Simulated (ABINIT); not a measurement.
# Tl2Te (Fm-3m): third-order response, part 2 of 2

Aim: Raman and infrared lines of Tl2Te (Fm-3m).

ABINIT 10.8.3; DFT LDA, scalar-relativistic, plane waves, HGH norm-conserving pseudopotentials.

So far. Step 5 (Relaxation): The volume changes by -1.8 % in this run and stands -26.3 % from the first cell. Step 6 (Ground state): The cell stands at -0.24 GPa: the relaxation ran with a smoothed and higher cutoff and on another k mesh. The relaxed cell has a = 7.429 Å (conventional setting).

The structure was built from a prototype and need not be the compound's stable phase.

### Step 8. Linear response at Γ

The derivative of the wavefunctions by k comes first, since the response to a field is built on it; then the field and the displacements that symmetry doesn't supply are solved at q = 0. By the 2n+1 theorem the first-order wavefunctions also give third derivatives: Raman tensors and the non-linear susceptibility.

It reads the wavefunctions written in step 6.

Contents of dfpt_gamma.abi:

```
ndtset 3

# common to the responses
getwfk_filepath "gso_WFK"
kptopt 2
nqpt 1
qpt 0.0 0.0 0.0
asr 0
chneut 0

# d/dk
rfelfd1 2
rfdir1 1 1 1
iscf1 -3
tolwfr1 1.0d-20

# displacements, field
rfphon2 1
rfatpol2 1 3
rfdir2 1 1 1
rfelfd2 3
getddk2 1
tolvrs2 1.0d-10
prepanl2 1
prtden2 1

# third order
optdriver3 5
getden_filepath3 "gso_DEN"
get1den3 2
get1wf3 2
getddk3 1
d3e_pert1_elfd3 1
d3e_pert1_phon3 1
d3e_pert1_atpol3 1 3
d3e_pert1_dir3 1 1 1
d3e_pert2_elfd3 1
d3e_pert2_dir3 1 1 1
d3e_pert3_elfd3 1
d3e_pert3_dir3 1 1 1
usepead3 1
tolvrs3 1.0d-10

# basis, mesh and filling
ecut 20.0
ixc 7
ngkpt 4 4 4
nshiftk 4
shiftk 
    0.5 0.5 0.5
    0.5 0.0 0.0
    0.0 0.5 0.0
    0.0 0.0 0.5
istwfk *1
occopt 1
nband 6
nstep 100
diemac 9.0
prtebands 0
prtgsr 0

# cell and atoms
acell 3*1.0 Angstrom
rprim 
    0.0 3.714566397 3.714566397
    3.714566397 0.0 3.714566397
    3.714566397 3.714566397 0.0
ntypat 2
znucl 52 81
natom 3
typat 1 2 2
xred 
    0.0 0.0 0.0
    0.25 0.25 0.25
    0.75 0.75 0.75
pp_dirpath "./pseudo"
pseudos "Te.hgh, Tl.hgh"
```

Started as:

```
> OMP_NUM_THREADS=1 mpirun -n 2 abinit dfpt_gamma.abi > dfpt_gamma.log
```

Numbers of over 12 decimals in the logs are rounded to 6 here.

dfpt_gamma.abo, the main output file:

```text
[banners, grids, parts of the stress and lines that vanish by symmetry left out]
- input  file    -> dfpt_gamma.abi
- output file    -> dfpt_gamma.abo
- root for input  files -> dfpt_gammai
[...]
DATASET    1 : space group Fm -3 m (#225); Bravais cF (face-center cubic)
[...]
nfft =       64000          nkpt =         128
[...]
DATASET    2 : space group Fm -3 m (#225); Bravais cF (face-center cubic)
[...]
nfft =       64000          nkpt =         128
[...]
DATASET    3 : space group Fm -3 m (#225); Bravais cF (face-center cubic)
[...]
mpw =        2969          nfft =       64000          nkpt =         128
[...]
== DATASET  1 ==================================================================
[...]
cutoff_energies: {ecut:  20.0, pawecutdg:  -1.0, }
[...]
Exchange-correlation functional for the present dataset will be:
  LDA: Perdew-Wang 92 LSD fit to Ceperley-Alder data - ixc=7
[...]
- 81.00000   3.00000     10605                znucl, zion, pspdat
[...]
Perturbation : derivative vs k along direction   1
[...]
-ETOT  1  -8.553578     -8.554E+00 1.571E-01 0.000E+00
 ETOT  2  -8.595034     -4.146E-02 6.286E-03 0.000E+00
 ETOT  3  -8.596508     -1.473E-03 2.355E-04 0.000E+00
 ETOT  4  -8.596600     -9.191E-05 1.880E-05 0.000E+00
 ETOT  5  -8.596606     -6.689E-06 1.874E-06 0.000E+00
[...]
At SCF step   20   max residual=  9.90E-21 < tolwfr=  1.00E-20 =>converged.
[...]
Perturbation : derivative vs k along direction   2
[...]
-ETOT  1  -8.553578     -8.554E+00 1.571E-01 0.000E+00
[...]
At SCF step   20   max residual=  9.90E-21 < tolwfr=  1.00E-20 =>converged.
[...]
Perturbation : derivative vs k along direction   3
[...]
-ETOT  1  -8.553578     -8.554E+00 1.571E-01 0.000E+00
[...]
At SCF step   20   max residual=  9.90E-21 < tolwfr=  1.00E-20 =>converged.
[...]
1        1       6.3028713463   -0.0000000000
     1        2       3.1514356731   -0.0000000000
     1        3       3.1514356731    0.0000000000
     2        1       3.1514356731   -0.0000000000
     2        2       6.3028713463    0.0000000000
     2        3       3.1514356731    0.0000000000
     3        1       3.1514356731    0.0000000000
     3        2       3.1514356731    0.0000000000
     3        3       6.3028713463    0.0000000000
[...]
== DATASET  2 ==================================================================
[...]
cutoff_energies: {ecut:  20.0, pawecutdg:  -1.0, }
[...]
Exchange-correlation functional for the present dataset will be:
  LDA: Perdew-Wang 92 LSD fit to Ceperley-Alder data - ixc=7
[...]
Perturbation : displacement of atom   1   along direction   1
[...]
-ETOT  1   117.69853884350     -2.454E+02 9.384E+00 2.990E+05
[...]
At SCF step   11       vres2   =  6.11E-11 < tolvrs=  1.00E-10 =>converged.
[...]
Perturbation : displacement of atom   2   along direction   1
[...]
-ETOT  1   9.815359     -4.279E+01 2.752E-01 2.285E+04
[...]
At SCF step   10       vres2   =  2.26E-11 < tolvrs=  1.00E-10 =>converged.
[...]
Perturbation : homogeneous electric field along direction   1
[...]
-ETOT  1  -542.88130584222     -5.429E+02 4.418E+01 1.139E+05
[...]
At SCF step   11       vres2   =  3.25E-11 < tolvrs=  1.00E-10 =>converged.
[...]
Perturbation : homogeneous electric field along direction   2
[...]
-ETOT  1  -542.88130585120     -5.429E+02 4.418E+01 1.139E+05
[...]
At SCF step   11       vres2   =  3.25E-11 < tolvrs=  1.00E-10 =>converged.
[...]
Perturbation : homogeneous electric field along direction   3
[...]
-ETOT  1  -542.88130586016     -5.429E+02 4.418E+01 1.139E+05
[...]
ETOT 10  -591.23847118890     -4.957E-11 3.486E-12 1.875E-10
 ETOT 11  -591.23847118891     -2.160E-12 1.398E-12 3.251E-11
 At SCF step   11       vres2   =  3.25E-11 < tolvrs=  1.00E-10 =>converged.
[...]
Dielectric tensor, in cartesian coordinates,
[...]
1    5   1    5        18.8737039861        -0.0000000000
   1    5   2    5         0.0000000000        -0.0000000000
   1    5   3    5         0.0000000000        -0.0000000000
   2    5   1    5         0.0000000000        -0.0000000000
   2    5   2    5        18.8737039861        -0.0000000000
   2    5   3    5        -0.0000000000        -0.0000000000
   3    5   1    5         0.0000000000        -0.0000000000
   3    5   2    5        -0.0000000000        -0.0000000000
   3    5   3    5        18.8737039861        -0.0000000000
  Effective charges, in cartesian coordinates,
[...]
1    1   1    5        -2.9761660480         0.0000000000
   2    1   1    5        -0.0000000000         0.0000000000
   3    1   1    5         0.0000000000         0.0000000000
   1    2   1    5         1.6938524924         0.0000000000
   2    2   1    5        -0.0000000000         0.0000000000
[...]
Effective charges, in cartesian coordinates,
[...]
2    5   1    3        -0.0000000000         0.0000000000
   3    5   1    3        -0.0000000000         0.0000000000
   1    5   2    3         0.0000000000         0.0000000000
   2    5   2    3         1.6938524527         0.0000000000
   3    5   2    3         0.0000000000         0.0000000000
   1    5   3    3        -0.0000000000         0.0000000000
   2    5   3    3         0.0000000000         0.0000000000
   3    5   3    3         1.6938524527         0.0000000000
  Phonon wavevector (reduced coordinates) :  0.00000  0.00000  0.00000
 Phonon energies in Hartree :
[...]
Phonon frequencies in cm-1    :
-  2.691314E-01  2.691317E-01  2.691324E-01  5.979970E+01  5.979970E+01
-  5.979970E+01  8.579767E+01  8.579767E+01  8.579767E+01
  Phonon at Gamma, with non-analyticity in the
[...]
Phonon energies in Hartree :
[...]
Phonon frequencies in cm-1    :
-  2.691314E-01  2.691317E-01  2.466878E+00  5.979970E+01  5.979970E+01
-  5.979970E+01  8.579767E+01  8.579767E+01  9.917072E+01
  Phonon at Gamma, with non-analyticity in the
[...]
Phonon energies in Hartree :
[...]
Phonon frequencies in cm-1    :
-  2.691314E-01  2.691324E-01  2.466878E+00  5.979970E+01  5.979970E+01
-  5.979970E+01  8.579767E+01  8.579767E+01  9.917072E+01
  Phonon at Gamma, with non-analyticity in the
[...]
Phonon energies in Hartree :
[...]
Phonon frequencies in cm-1    :
-  2.691317E-01  2.691324E-01  2.466878E+00  5.979970E+01  5.979970E+01
-  5.979970E+01  8.579767E+01  8.579767E+01  9.917072E+01
[...]
== DATASET  3 ==================================================================
[...]
cutoff_energies: {ecut:  20.0, pawecutdg:  -1.0, }
[...]
Exchange-correlation functional for the present dataset will be:
  LDA: Perdew-Wang 92 LSD fit to Ceperley-Alder data - ixc=7
[...]
j1 : displacement of atom   2 along direction   1
[...]
j2 : displacement of atom   2 along direction   1
[...]
j2 : displacement of atom   2 along direction   1
[...]
1          1       -0.000000000       -0.000000000       -0.000000000
[...]
1          2       -0.000000000       -0.000000000       -0.000000000
[...]
1          3       -0.000000000       -0.000000000       -0.000000000
[...]
2          1        0.000000002       -0.000000000        0.000000000
[...]
2          2       -0.000000002        0.000000002       -0.199983371
[...]
2          3        0.000000002       -0.199983371        0.000000002
[...]
3          1       -0.000000002        0.000000002        0.000000002
[...]
3          2        0.000000002       -0.000000000        0.199983374
[...]
3          3       -0.000000002        0.199983371       -0.000000002
[...]
strten2     0.0000000000E+00  0.0000000000E+00  0.0000000000E+00
           strten3     0.0000000000E+00  0.0000000000E+00  0.0000000000E+00
================================================================================
```

Wall time 15 min (2 MPI ranks of AMD EPYC (Zen 3), shared host).

Numbers from this step:

```yaml
miss_of_the_charge_sum_rule: 0.4115 e
largest_acoustic_frequency_at_the_zone_centre_before_the_sum_rule: 0.27 cm⁻¹
highest_optical_zone_centre_mode_no_lo_to_term: 85.8 cm⁻¹
lowest_optical_zone_centre_mode: 59.8 cm⁻¹
mean_high_frequency_dielectric_constant: 18.87
largest_born_charge_in_size_third_of_the_trace: 2.976 e
```

Born charge (rows field, columns displacement), before the sum rule (e), principal values of the symmetric part by kind of site:

| atom | atoms with these values | low | middle | high | mean |
| --- | --- | --- | --- | --- | --- |
| Te1 | 1 | -2.98 | -2.98 | -2.98 | -2.98 |
| Tl2 | 2 | 1.69 | 1.69 | 1.69 | 1.69 |

In full for Tl2:

```
1.69 0.00 0.00
0.00 1.69 0.00
0.00 0.00 1.69
```

High-frequency dielectric tensor:

```
18.87  0.00  0.00
 0.00 18.87  0.00
 0.00  0.00 18.87
```

The acoustic modes at Γ come out as far as 0.3 cm⁻¹ from zero, where they should vanish, a small numerical error; the Born charges miss their sum rule by 0.41 e, too much: mesh or cutoff is short for the field response.

### Step 9. Modes with the sum rule

anaddb reads the merged derivatives, imposes the acoustic sum rule and charge neutrality, and adds the LO-TO term along chosen directions.

Contents of anaddb.abi:

```
ddb_filepath "gamma_DDB"
output_file "anaddb.abo"
outdata_prefix "anaddb"
asr 1
chneut 1
enunit 2
eivec 1
nph1l 1
qph1l 0.0 0.0 0.0 1.0
dieflag 1
nph2l 3
qph2l 
    1.0 0.0 0.0 0.0
    0.0 0.0 1.0 0.0
    1.0 1.0 1.0 0.0
nlflag 1
ramansr 1
alphon 1
prtmbm 1
```

Contents of mrgddb.in:

```
gamma_DDB
merged
3
dfpt_gammao_DS2_DDB
dfpt_gammao_DS3_DDB
gso_DDB
```

Started as:

```
> mrgddb < mrgddb.in > mrgddb.log
> OMP_NUM_THREADS=1 anaddb anaddb.abi > anaddb.log
```

anaddb.abo, the main output file:

```text
[banners, grids, parts of the stress and lines that vanish by symmetry left out]
-outvars_anaddb: echo values of input variables ----------------------

 Flags :
[...]
Dielectric Tensor and Effective Charges
[...]
Effective charge tensors after
[...]
1          1       -0.000000000       -0.000000001       -0.000000001
[...]
1          2       -0.000000000       -0.000000001       -0.000000001
[...]
1          3       -0.000000000       -0.000000000       -0.000000000
[...]
2          1        0.000000002       -0.000000001       -0.000000001
[...]
2          2       -0.000000002        0.000000002       -0.199983372
[...]
2          3        0.000000002       -0.199983371        0.000000002
[...]
3          1       -0.000000002        0.000000002        0.000000002
[...]
3          2        0.000000002       -0.000000001        0.199983373
[...]
3          3       -0.000000002        0.199983371       -0.000000002
[...]
Phonon wavevector (reduced coordinates) :  0.00000  0.00000  0.00000
 Phonon energies in Hartree :
[...]
Phonon energies in meV     :
-  0.000000E+00  0.000000E+00  0.000000E+00  7.414183E+00  7.414183E+00
-  7.414183E+00  1.063744E+01  1.063744E+01  1.063744E+01
 Phonon frequencies in cm-1    :
-  0.000000E+00  0.000000E+00  0.000000E+00  5.979942E+01  5.979942E+01
-  5.979942E+01  8.579675E+01  8.579675E+01  8.579675E+01
 Phonon frequencies in Thz     :
-  0.000000E+00  0.000000E+00  0.000000E+00  1.792741E+00  1.792741E+00
-  1.792741E+00  2.572122E+00  2.572122E+00  2.572122E+00
 Phonon energies in Kelvin  :
-  0.000000E+00  0.000000E+00  0.000000E+00  8.603802E+01  8.603802E+01
-  8.603802E+01  1.234424E+02  1.234424E+02  1.234424E+02
[...]
-  1  0.00000000E+00  0.00000000E+00 -1.01132144E-03
-     0.00000000E+00  0.00000000E+00  0.00000000E+00
-  2  0.00000000E+00  0.00000000E+00 -1.01132105E-03
-     0.00000000E+00  0.00000000E+00  0.00000000E+00
-  3  0.00000000E+00  0.00000000E+00 -1.01132105E-03
-     0.00000000E+00  0.00000000E+00  0.00000000E+00
[...]
-  1  0.00000000E+00 -1.01132144E-03  0.00000000E+00
-     0.00000000E+00  0.00000000E+00  0.00000000E+00
-  2  0.00000000E+00 -1.01132105E-03  0.00000000E+00
-     0.00000000E+00  0.00000000E+00  0.00000000E+00
-  3  0.00000000E+00 -1.01132105E-03  0.00000000E+00
-     0.00000000E+00  0.00000000E+00  0.00000000E+00
[...]
-  1  1.01132144E-03  0.00000000E+00  0.00000000E+00
-     0.00000000E+00  0.00000000E+00  0.00000000E+00
-  2  1.01132105E-03  0.00000000E+00  0.00000000E+00
-     0.00000000E+00  0.00000000E+00  0.00000000E+00
-  3  1.01132105E-03  0.00000000E+00  0.00000000E+00
-     0.00000000E+00  0.00000000E+00  0.00000000E+00
[...]
-  1  0.00000000E+00  0.00000000E+00  0.00000000E+00
-     0.00000000E+00  0.00000000E+00  0.00000000E+00
[...]
-     0.00000000E+00  0.00000000E+00  0.00000000E+00
[...]
-     0.00000000E+00  0.00000000E+00  0.00000000E+00
[...]
-     0.00000000E+00  0.00000000E+00  0.00000000E+00
[...]
-     0.00000000E+00  0.00000000E+00  0.00000000E+00
[...]
-     1         -0.000000    -0.000000     0.000001     0.000001
-     2         -0.000000     0.000001    -0.000000     0.000001
-     3         -0.000001     0.000000     0.000000     0.000001
-     4          0.000000    -0.000000     0.000000     0.000000
-     5          0.000000     0.000000     0.000000     0.000000
-     6          0.000000     0.000000    -0.000000     0.000000
-     7         -0.000000    -0.000000    -3.737235     3.737235
-     8         -0.000000     3.737235    -0.000000     3.737235
-     9         -3.737235    -0.000000     0.000000     3.737235
[...]
-   1     Real    0.0000E+00  0.0000E+00  0.0000E+00  0.0000E+00  0.0000E+00  0.0000E+00  0.0000E+00
[...]
-   2     Real    0.0000E+00  0.0000E+00  0.0000E+00  0.0000E+00  0.0000E+00  0.0000E+00  0.0000E+00
[...]
-   3     Real    0.0000E+00  0.0000E+00  0.0000E+00  0.0000E+00  0.0000E+00  0.0000E+00  0.0000E+00
[...]
-   4     Real    0.0000E+00  0.0000E+00  0.0000E+00  0.0000E+00  0.0000E+00  0.0000E+00  0.0000E+00
[...]
-   5     Real    0.0000E+00  0.0000E+00  0.0000E+00  0.0000E+00  0.0000E+00  0.0000E+00  0.0000E+00
[...]
-   6     Real    0.0000E+00  0.0000E+00  0.0000E+00  0.0000E+00  0.0000E+00  0.0000E+00  0.0000E+00
[...]
-   7     Real    0.0000E+00  0.0000E+00  5.4680E-05  0.0000E+00  0.0000E+00  0.0000E+00  5.4680E-05
[...]
-   8     Real    0.0000E+00  5.4680E-05  0.0000E+00  0.0000E+00  0.0000E+00  0.0000E+00  5.4680E-05
[...]
-   9     Real    5.4680E-05  0.0000E+00  0.0000E+00  0.0000E+00  0.0000E+00  0.0000E+00  5.4680E-05
[...]
Phonon at Gamma, with non-analyticity in the
[...]
Phonon energies in Hartree :
[...]
Phonon energies in meV     :
-  0.000000E+00  0.000000E+00  0.000000E+00  7.414183E+00  7.414183E+00
[...]
Phonon frequencies in cm-1    :
[...]
Phonon frequencies in Thz     :
[...]
Phonon energies in Kelvin  :
[...]
-        -0.000000000      -0.000000000      -0.000000000
-        -0.000000000      -0.000000000       0.000000000
[...]
Phonon at Gamma, with non-analyticity in the
[...]
Phonon energies in Hartree :
[...]
Phonon energies in meV     :
-  0.000000E+00  0.000000E+00  0.000000E+00  7.414183E+00  7.414183E+00
-  7.414183E+00  1.063744E+01  1.063744E+01  1.233391E+01
 Phonon frequencies in cm-1    :
-  0.000000E+00  0.000000E+00  0.000000E+00  5.979942E+01  5.979942E+01
-  5.979942E+01  8.579675E+01  8.579675E+01  9.947972E+01
 Phonon frequencies in Thz     :
-  0.000000E+00  0.000000E+00  0.000000E+00  1.792741E+00  1.792741E+00
-  1.792741E+00  2.572122E+00  2.572122E+00  2.982327E+00
 Phonon energies in Kelvin  :
-  0.000000E+00  0.000000E+00  0.000000E+00  8.603802E+01  8.603802E+01
-  8.603802E+01  1.234424E+02  1.234424E+02  1.431291E+02
[...]
-  1  0.00000000E+00  0.00000000E+00  1.01132136E-03
-     0.00000000E+00  0.00000000E+00  0.00000000E+00
-  2  0.00000000E+00  0.00000000E+00  1.01132107E-03
-     0.00000000E+00  0.00000000E+00  0.00000000E+00
[...]
-     0.00000000E+00  0.00000000E+00  0.00000000E+00
[...]
-     0.00000000E+00  0.00000000E+00  0.00000000E+00
[...]
Phonon at Gamma, with non-analyticity in the
[...]
Phonon energies in Hartree :
[...]
Phonon energies in meV     :
-  0.000000E+00  0.000000E+00  0.000000E+00  7.414183E+00  7.414183E+00
[...]
Phonon frequencies in cm-1    :
-  0.000000E+00  0.000000E+00  0.000000E+00  5.979942E+01  5.979942E+01
[...]
Phonon frequencies in Thz     :
-  0.000000E+00  0.000000E+00  0.000000E+00  1.792741E+00  1.792741E+00
[...]
Phonon energies in Kelvin  :
-  0.000000E+00  0.000000E+00  0.000000E+00  8.603802E+01  8.603802E+01
[...]
-  2 -4.57733280E-04  2.78802205E-04  1.78931075E-04
[...]
-  3 -4.57733280E-04  2.78802205E-04  1.78931075E-04
[...]
-        -0.000000000       0.000000000       0.000000000
-        -0.000000000       0.000000000       0.000000000
[...]
Direction                     Dielectric constant
[...]
0.00000   0.00000   1.00000     25.37374507
   1.00000   1.00000   1.00000     25.37374507
-
```

Run time: 3.5 s. Hardware: 1 thread.

Numbers from this step:

```yaml
mean_static_dielectric_constant: 25.37
highest_mode_moved_by_the_lo_to_term: 99.48 cm⁻¹
```

No LO-TO term; unit eigenvectors of the mass-weighted matrix, from anaddb's displacements. The modes at Γ (shares of kinetic energy by element, %):

| mode | frequency (cm⁻¹) | symmetry | Te % | Tl % |
| --- | --- | --- | --- | --- |
| 1 | 0.0 | acoustic | 24 | 76 |
| 2 | 0.0 | acoustic | 24 | 76 |
| 3 | 0.0 | acoustic | 24 | 76 |
| 4 | 59.8 | T2g | 0 | 100 |
| 5 | 59.8 | T2g | 0 | 100 |
| 6 | 59.8 | T2g | 0 | 100 |
| 7 | 85.8 | T1u | 76 | 24 |
| 8 | 85.8 | T1u | 76 | 24 |
| 9 | 85.8 | T1u | 76 | 24 |

Displacements in mode 4 (59.8 cm⁻¹), the largest set to 1:
```
Te1  0.00  0.00  0.00
Tl2  0.00  0.00  1.00
Tl3  0.00  0.00 -1.00
```

Displacements in mode 7 (85.8 cm⁻¹), the largest set to 1:
```
Te1  0.00  0.00  1.00
Tl2  0.00  0.00 -0.31
Tl3  0.00  0.00 -0.31
```

Trace of the oscillator strength, degenerate modes summed. Infrared lines, with heights relative to the strongest:

| position (cm⁻¹) | lines merged | IR intensity, relative |
| --- | --- | --- |
| 60 | 3 | 0.0 |
| 86 | 3 | 100 |

From anaddb's Raman susceptibilities, degenerate modes summed; transverse modes, the longitudinal lines of polar modes are not listed. Lines of the Raman spectrum (strongest = 100):

| position (cm⁻¹) | lines merged | Raman activity (Å⁴/amu), powder, relative |
| --- | --- | --- |
| 60 | 3 | 100 |
| 86 | 3 | 0.0 |

Static dielectric tensor (ions relaxed, fixed cell):

```
25.37  0.00  0.00
 0.00 25.37  0.00
 0.00  0.00 25.37
```

Before neutrality was imposed the Born charges missed it by 0.41 e, so ε₀, the LO modes and the intensities above are not converged in mesh or cutoff.

### Step 10. Summary of results

| Item | Value |
| --- | --- |
| space group after relaxation | Fm-3m |
| volume per atom | 34.2 Å³ |
| highest optical zone-centre mode (no LO-TO term) | 85.8 cm⁻¹ |
| lowest optical zone-centre mode | 59.8 cm⁻¹ |
| highest mode moved by the LO-TO term (probably not converged in the k mesh) | 99.5 cm⁻¹ |
| mean high-frequency dielectric constant (probably not converged in the k mesh) | 18.9 |
| largest Born charge in size (third of the trace) (probably not converged in the k mesh) | 2.98 e |
| mean static dielectric constant (probably not converged in the k mesh) | 25.4 |
| imaginary optical modes at the zone centre (no q mesh in this session) | none |

**Reading.** The largest Raman activity of Tl2Te (Fm-3m) lies at 60 cm⁻¹ and the strongest infrared line at 86 cm⁻¹ (transverse modes). At the LDA level the optical modes of Tl2Te (Fm-3m) at the zone centre (no LO-TO term) run from 60 to 86 cm⁻¹. Along the directions run, the highest mode that the macroscopic field moves lies at 99 cm⁻¹. Lattice motion raises the mean dielectric constant from 18.87 to 25.37. The Born charges miss their sum rule by 0.41 e, a sign that the k mesh or the cutoff is short for the field response. The Raman intensities rest on static tensors of the transverse modes; green light lies near or above this gap, where resonance changes them. ε∞, the Born charges and what follows from them are probably not converged in the k mesh. These are harmonic frequencies at zero temperature: anharmonic shifts and linewidths and thermal expansion are left out. Spin-orbit coupling is left out, which can matter for the heavy elements here. The HGH files keep few electrons and have no core correction, which is cheap but rough for Tl. The structure is a hypothetical one, built on a prototype.

[Host names and launcher messages were left out of these logs when they were recorded.]

[Logs are printed without paths, hosts, clocks, repeated set-up lines and the standing remarks that a program may print on its own settings, such as how far it seeks lower states.]

[Hosts, paths, dates, database ids (printed as entryN), source tags and the programs' standing remarks are cut or masked in the printed files.]
